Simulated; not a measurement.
# Al2O3(0001) slab with H (126 atoms): cheaper and dearer calculations compared, part 2 of 3

One fixed geometry of Al2O3(0001) slab with H (126 atoms) is solved on a ladder of settings. A setting counts as converged where the r.m.s. difference of forces stays under 1 % of the r.m.s. force.

Kohn-Sham DFT, PBE+D3(BJ), PAW (set soft_2), plane waves.

The cell: 48 Al, 72 O and 6 H. The cell is under 6 Å thick along one periodic direction. Beside vacuum, support functions can miss their usual error bounds without a warning.

So far. Step 4 (Cutoff 350 eV): Forces differ from the reference by 12 meV/Å r.m.s., 0.86 % of their size, within a tolerance of 1 %; the energy by +54 meV/atom. Step 5 (Support functions high): The refusal is over memory: the job needs 17.58 GiB where 8.00 GiB were allowed.

## 6. Support functions high

Level of this step: Kohn-Sham DFT, PBE+D3(BJ), PAW (set soft_2), localised support functions (high).

After the refusal for memory the run is tried again with basis.xc_grid typed, in the hope of saving memory. Against the reference, the basis becomes support functions and the exchange-correlation grid changes.

The input, input.yaml:

```yaml
crystal:
  lattice:
    - [4.759, 0.0, 0.0]
    - [-4.759, 8.24283, 0.0]
    - [0.0, 0.0, 41.627]
  atoms:
    [... the 126 atom lines of step 2 ...]
kpoints:
  mp_grid: { grid: [4, 2, 1] }
hamiltonian:
  xc: pbe
  dispersion: d3bj
scf:
  occupations: { method: fermi_dirac, width: 0.025 }
  eigensolver: { kind: { support_functions: { accuracy: high } } }
  mixing: { beta: 0.2 }
  max_iter: 150
output:
  forces: true
basis:
  xc_grid: 1
```

The run is started by

```bash
$ dft run input.yaml --threads 4 --pin off --max-ram 8192MiB --backend cpu --events-out ev --progress --plain --runs-dir out
```

Numbers of over 12 decimals in the logs are rounded to 6 here.

Output:

```text
Warning: scf.eigensolver.kind.support_functions: disabling space-group detection — the functions' gradient is summed over unrotated k-points, so no spatial operation reduces the k-mesh or symmetrises the density; time reversal is kept, so that k and −k are solved as one point where they differ and the mesh holds both, and exact exchange and, on two spinor components, a DFT+U term hold to it where the run has them: [...]
Warning: basis.ecutwfc = 631 eV, auto-derived: no grid that the accuracy of the support functions lays serves the files at the lower one that their records recommend; a deck with other species or settings can derive another value
Warning: support functions under the default level of basis.xc_grid: at basis.xc_grid: 1 exchange and correlation are summed on fewer points, where forces can miss the bounds of the functions' level; take no difference of energies between a run at 1 and one at another level, and run at basis.xc_grid: [...]
settings of this run that can trade accuracy for cost: scf.eigensolver.kind.support_functions [...]
Engine: dft, aarch64-unknown-linux-gnu
Pseudopotentials: kind: paw
Pseudopotential: Al, paw, valence charge 3, recommended cutoff 420 eV (normal), Al.paw
Pseudopotential: O, paw, valence charge 6, recommended cutoff 420 eV (normal), O.paw
Pseudopotential: H, paw, valence charge 1, recommended cutoff 420 eV (normal), H.paw
Functional definition: PBE
  parameter kappa = 0.804
  parameter beta = 0.066725
  exchange = pbe_x(kappa = kappa, mu = beta*pi^2/3)
  correlation = pbe_c(beta = beta)
Error: memory limit exceeded: the `scf loop` phase needs 17.50 GiB against the run's memory maximum of 8.00 GiB; largest carriers: support functions 14.43 GiB, density mixer 1.07 GiB, iteration grids 0.71 GiB, unmodelled-tail allowance 0.36 GiB, support function tables 0.36 GiB; [...]
with nothing else changed it takes a maximum of at least 17.50 GiB, with nothing to spare, and 19.25 GiB leaves up to a tenth: --max-ram 19.25GiB where that set the maximum, else more of the term that did, and with no share typed, where 19.25 GiB is over 0.88 of the host's memory or its container's limit, [...]
```

Elapsed: 8.9 s, on 4 threads of Arm Neoverse N1, shared host; peak memory 0.91 GiB.

The run ended with an error.

The program's message: “Error: memory limit exceeded: the `scf loop` phase needs 17.50 GiB against the run's memory maximum of 8.00 GiB; largest carriers: support functions 14.43 GiB, density mixer 1.07 GiB, iteration grids …”

The refusal is over memory: the job needs 17.50 GiB where 8.00 GiB were allowed.

## 7. Cutoff 200 eV

The basis is cut, and this run measures the price in accuracy. It goes from 420 to 200 eV.

This step: Kohn-Sham DFT, PBE+D3(BJ), PAW (set soft_2), plane waves.

input.yaml, the sections that differ from step 6:

```yaml
scf:
  occupations: { method: fermi_dirac, width: 0.025 }
output:
  forces: true
  populations: intrinsic
  dos:
    method: { smearing: { sigma: 0.08 } }
    de: 0.1
    projected:
      site_lists:
        Al: [Al]
        H: [H]
        O: [O]
        H_adsorbates: [120, 121, 122, 123, 124, 125]
  eigenvalues: true
basis:
  ecutwfc: "200 eV"
# crystal, kpoints, hamiltonian: as in step 6
```

Output:

```text
[...]
Crystal: 126 atoms, lattice volume = 1632.928 Å³
Basis set: ecut = 200 eV, 10497 PW (Γ), exchange–correlation on 48×90×400 points (8 copies of the dense FFT grid, shifted against one another)
Bands: 417, of which v1, the nominal top of the filled ones, is band 291 counted from 1 (290 counted from 0)
Symmetry: 1 space group operations
[...]
k-points: 6 of 8 (time reversal used)
[...]
SCF iter   1: F=—  HF=-66474.573731 eV  |F-HF|=—  |Δ(HF+E_count)|=         —  Δρ=1.27e-1  dr2=1.15e2  ethr=1.77e-3  ⟨swp⟩=7.8  Hψ=13177  notcnv=0  defer=430
[...]
SCF iter  22: F=-66437.792959 eV  HF=-66437.792959 eV  |F-HF|=1.99e-7  |Δ(HF+E_count)|=   5.40e-7  Δρ=1.50e-6  dr2=9.94e-8  ethr=1.72e-11  ⟨swp⟩=30.5  Hψ=23725  notcnv=0
SCF 1 converged in 22 iterations: F = -66437.792959 eV  dr2 = 9.94e-8
[...]
SCF converged after 22 iterations
Free energy (F): -66437.792959 eV
[...]
Internal energy: -66437.770259 eV  (E = F + TS)
E sigma→0 (E₀):  -66437.781609 eV
Entropy (-TS):   -0.022700 eV (-0.180 meV/atom)
Fermi energy:    6.420514 eV
[...]
--- Forces (eV/Å), atoms counted from 1 ---
  atom   1  Al     0.44526654    -0.05640168    -2.08338021
  atom   2  Al     0.78282296     1.14174461    -1.99220856
  atom   3  Al     0.44466059    -1.09325516    -0.70364568
  atom   4  Al     0.16631610     1.25248106    -0.27747187
  atom   5  Al     0.69751317    -0.56997168     4.30659134
  atom   6  Al    -0.43914517    -0.03955558    -1.43713840
  atom   7  Al    -0.78802178    -0.00443245    -0.79536122
  atom   8  Al     0.47182265     0.57963829    -0.73730032
  atom   9  Al    -0.11006656    -1.31010712    -2.52747459
  atom  10  Al    -1.70061838     0.31049216    -2.86156076
  atom  11  Al     0.13365882    -0.11180475    -1.74088640
  atom  12  Al    -0.35119311    -0.42206288    -0.39445925
  atom  13  O      0.09468624     0.28669636     1.66514064
  atom  14  O      1.38938176    -0.18487623     1.72578105
[...]
atom 125  H      3.11220915     0.31265069     5.68673216
  atom 126  H     -2.27456632     2.78077286     3.60286124
  max |Σ_I F_I| component: 7.61e-4 eV/Å
--- Band table (eV; the first three rows and the last of 6) ---
[...]
--- intrinsic populations: 126 sites ---
  site symbol       q [e]
     0     Al      1.6354
     1     Al      1.6553
     2     Al      1.6127
[...]
125      H      0.6849
  spilling = -0.000000 (of n_electrons = 582.000000)
```

Elapsed: 6.2 min, on 4 threads; peak memory 3.8 GiB; 22 min of CPU time.

Forces differ from the reference by 464 meV/Å r.m.s., 33 % of their size, far over a tolerance of 1 %; the energy by +3865 meV/atom. The setting is coarser than the default on purpose.

## 8. Γ point alone

Dropping to Γ tests how far the cell itself samples the zone.

input.yaml, as its differences from that of step 7:

```diff
@@ -8,3 +8,3 @@
 kpoints:
-  mp_grid: { grid: [4, 2, 1] }
+  mp_grid: { grid: [1, 1, 1] }
 hamiltonian:
@@ -27,3 +27 @@
   eigenvalues: true
-basis:
-  ecutwfc: "200 eV"
```

Output:

```text
[...]
Crystal: 126 atoms, lattice volume = 1632.928 Å³
Basis set: ecut = 420 eV, 31783 PW (Γ), exchange–correlation on 64×128×576 points (8 copies of the dense FFT grid, shifted against one another)
Bands: 417, of which v1, the nominal top of the filled ones, is band 291 counted from 1 (290 counted from 0)
Symmetry: 1 space group operations
[...]
k-points: 1
[...]
SCF iter   1: F=—  HF=-66927.563537 eV  |F-HF|=—  |Δ(HF+E_count)|=         —  Δρ=9.26e-3  dr2=6.27e1  ethr=1.77e-3  ⟨swp⟩=8.0  Hψ=2031  notcnv=0  defer=106
[...]
SCF iter  29: F=-66926.298438 eV  HF=-66926.298438 eV  |F-HF|=2.27e-7  |Δ(HF+E_count)|=   1.63e-7  Δρ=2.26e-6  dr2=9.23e-8  ethr=1.72e-11  ⟨swp⟩=29.0  Hψ=4358  notcnv=0
SCF 1 converged in 29 iterations: F = -66926.298438 eV  dr2 = 9.23e-8
[...]
SCF converged after 29 iterations
Free energy (F): -66926.298438 eV
[...]
Internal energy: -66926.271479 eV  (E = F + TS)
E sigma→0 (E₀):  -66926.284959 eV
Entropy (-TS):   -0.026959 eV (-0.214 meV/atom)
Fermi energy:    6.402288 eV
[...]
--- Forces (eV/Å), atoms counted from 1 ---
  atom   1  Al     0.53738202    -0.01950229    -2.19759367
  atom   2  Al     0.88187418     0.98598706    -1.80281449
  atom   3  Al     0.48495000    -1.22324939    -1.18576283
  atom   4  Al     0.16103367     1.17246215    -0.13695010
  atom   5  Al     0.82610381    -0.60669952     5.45577467
  atom   6  Al    -0.38378279    -0.00875419    -1.36957568
  atom   7  Al    -0.77027436     0.01100869    -0.83113780
  atom   8  Al     0.60287421     0.65683868    -1.06282281
  atom   9  Al     0.03623278    -1.09065670    -2.21518494
  atom  10  Al    -2.02552671     0.23679800    -3.35158763
  atom  11  Al    -0.08432145    -0.12043820    -1.70438016
  atom  12  Al    -0.33370378    -0.49019741    -0.74704912
  atom  13  O      0.63830687     0.42347186     1.77946784
  atom  14  O      1.43837464     0.63044277     2.14082833
[...]
atom 125  H      3.11122027     0.34122550     6.15274846
  atom 126  H     -2.10061455     3.13099069     5.02303623
  max |Σ_I F_I| component: 4.89e-5 eV/Å
--- Band table (eV) ---
[...]
--- intrinsic populations: 126 sites ---
  site symbol       q [e]
     0     Al      1.7166
     1     Al      1.7439
     2     Al      1.7056
[...]
125      H      0.7062
  spilling = 0.000000 (of n_electrons = 582.000000)
```

Wall time 93 s (4 threads); peak memory 2.1 GiB; 6 min of CPU time.

Forces differ from the reference by 200 meV/Å r.m.s., 14 % of their size, far over a tolerance of 1 %; the energy by -12 meV/atom. The setting is coarser than the default on purpose.

## 9. Support functions medium

With localised support functions most steps grow linearly with size, though the diagonalisation grows faster unless the density matrix is cut; this run measures error and cost at this size. Besides, the program derives a nominal cutoff of 464 eV for this run, against the reference's 420.

This step: Kohn-Sham DFT, PBE+D3(BJ), PAW (set soft_2), localised support functions (medium).

input.yaml, the sections that differ from step 8:

```yaml
kpoints:
  mp_grid: { grid: [4, 2, 1] }
scf:
  occupations: { method: fermi_dirac, width: 0.025 }
  eigensolver: { kind: { support_functions: { accuracy: medium } } }
  mixing: { beta: 0.2 }
  max_iter: 150
output:
  forces: true
# crystal, hamiltonian: as in step 8
```

Output:

```text
[...]
Crystal: 126 atoms, lattice volume = 1632.928 Å³
Basis set: ecut = 464 eV, 37083 PW (Γ), exchange–correlation on 80×144×600 points (8 copies of the dense FFT grid, shifted against one another)
Bands: 350, of which v1, the nominal top of the filled ones, is band 291 counted from 1 (290 counted from 0)
Symmetry: 1 space group operations
k-points: 6 of 8 (time reversal used)
[...]
SCF iter   1: F=—  HF=-66965.773960 eV  |F-HF|=—  |Δ(HF+E_count)|=         —  Δρ=1.53e-1  dr2=4.20e2  ethr=1.00e-1
[...]
SCF iter  35: F=—  HF=-66925.300523 eV  |F-HF|=—  |Δ(HF+E_count)|=   3.30e-4  Δρ=1.47e-5  dr2=9.46e-6  ethr=2.65e-9  κ⁻¹=2.1e-7(r=7)
SCF iter  36: F=-66925.300837 eV  HF=-66925.300838 eV  |F-HF|=2.46e-7  |Δ(HF+E_count)|=   3.14e-4  Δρ=9.08e-6  dr2=1.24e-6  ethr=1.63e-9
SCF 1 converged in 36 iterations: F = -66925.319013 eV  dr2 = 1.24e-6
[...]
SCF converged after 36 iterations
Stability not checked: this state was not tested for a lower state beside it, because the mixer in use, unlike msr1, does not test its closes by its own steps (another_mixer; see scf.mixing.algorithm and scf.lower_state_search)
Free energy (F): -66925.319013 eV
[...]
Internal energy: -66925.296362 eV  (E = F + TS)
E sigma→0 (E₀):  -66925.307688 eV
Entropy (-TS):   -0.022651 eV (-0.180 meV/atom)
Fermi energy:    6.516069 eV
[...]
Σ components = -66925.319013   (vs F -66925.319013, Δ=0.00e0)
--- Forces (eV/Å), atoms counted from 1 ---
  atom   1  Al     0.52643881    -0.08813557    -2.19248774
  atom   2  Al     0.85667188     0.94834388    -1.66216815
  atom   3  Al     0.48171435    -1.27420735    -1.25020080
  atom   4  Al     0.15785414     1.22541641    -0.12771716
[...]
atom 126  H     -2.26186661     2.66478228     4.93584596
  max |Σ_I F_I| component: 7.97e-3 eV/Å
--- Band table (eV; the first three rows and the last of 6) ---
[...]
guard bands above this table: 51 of the run's 350 bands (output.publish_guard_bands: true publishes all)
[...]
```

It took 14 min on 4 threads; peak memory 5 GiB; 55 min of CPU time.

The program notes that the band table was not solved further than the SCF left it and it switched symmetry off.

Keys that differ from the reference: support_functions.accuracy = "medium", scf.max_iter = 150 and scf.mixing.beta = 0.2.

Forces differ from the reference by 4.9 meV/Å r.m.s., 0.35 % of their size, within a tolerance of 1 %; the energy by -4.7 meV/atom. The two runs also began from different starting densities, which bears on cycles and time.

Runs without a result: support functions high (refused); support functions high (refused).

## 10. What each setting buys

Differences are against the plane-wave reference (Kohn-Sham DFT, PBE+D3(BJ), PAW (set soft_2), plane waves), whose r.m.s. force component is 1.43 eV/Å. Energies are set beside the reference only for runs with its functional, potentials and electron count. Times are for 4 threads of Arm Neoverse N1, shared host. The reference's time includes the DOS and grids, which some other runs skip.

| run | Δ force, r.m.s. (meV/Å) | share of r.m.s. force (%) | Δ energy (meV/atom) | cycles | time | host memory (GiB) |
| --- | --- | --- | --- | --- | --- | --- |
| reference | - | - | - | 24 | 15 min | 5.9 |
| functional PBEsol+D3(BJ) | 51.5 | 3.61 | - | 22 | 14 min | 5.9 |
| cutoff 350 eV | 12.3 | 0.863 | 53.7 | 24 | 12 min | 5.5 |
| cutoff 200 eV | 464 | 32.5 | 3865 | 22 | 6.2 min | 3.8 |
| Γ point alone | 200 | 14.0 | -12.5 | 29 | 93 s | 2.1 |
| support functions medium | 4.93 | 0.346 | -4.71 | 36 | 14 min | 5.0 |

[end of part 2 of 3]

[Logs are printed without paths, hosts, clocks, repeated set-up lines and the standing remarks that a program may print on its own settings, such as how far it seeks lower states.]

[Hosts, paths, dates, database ids (printed as entryN), source tags and the programs' standing remarks are cut or masked in the printed files.]
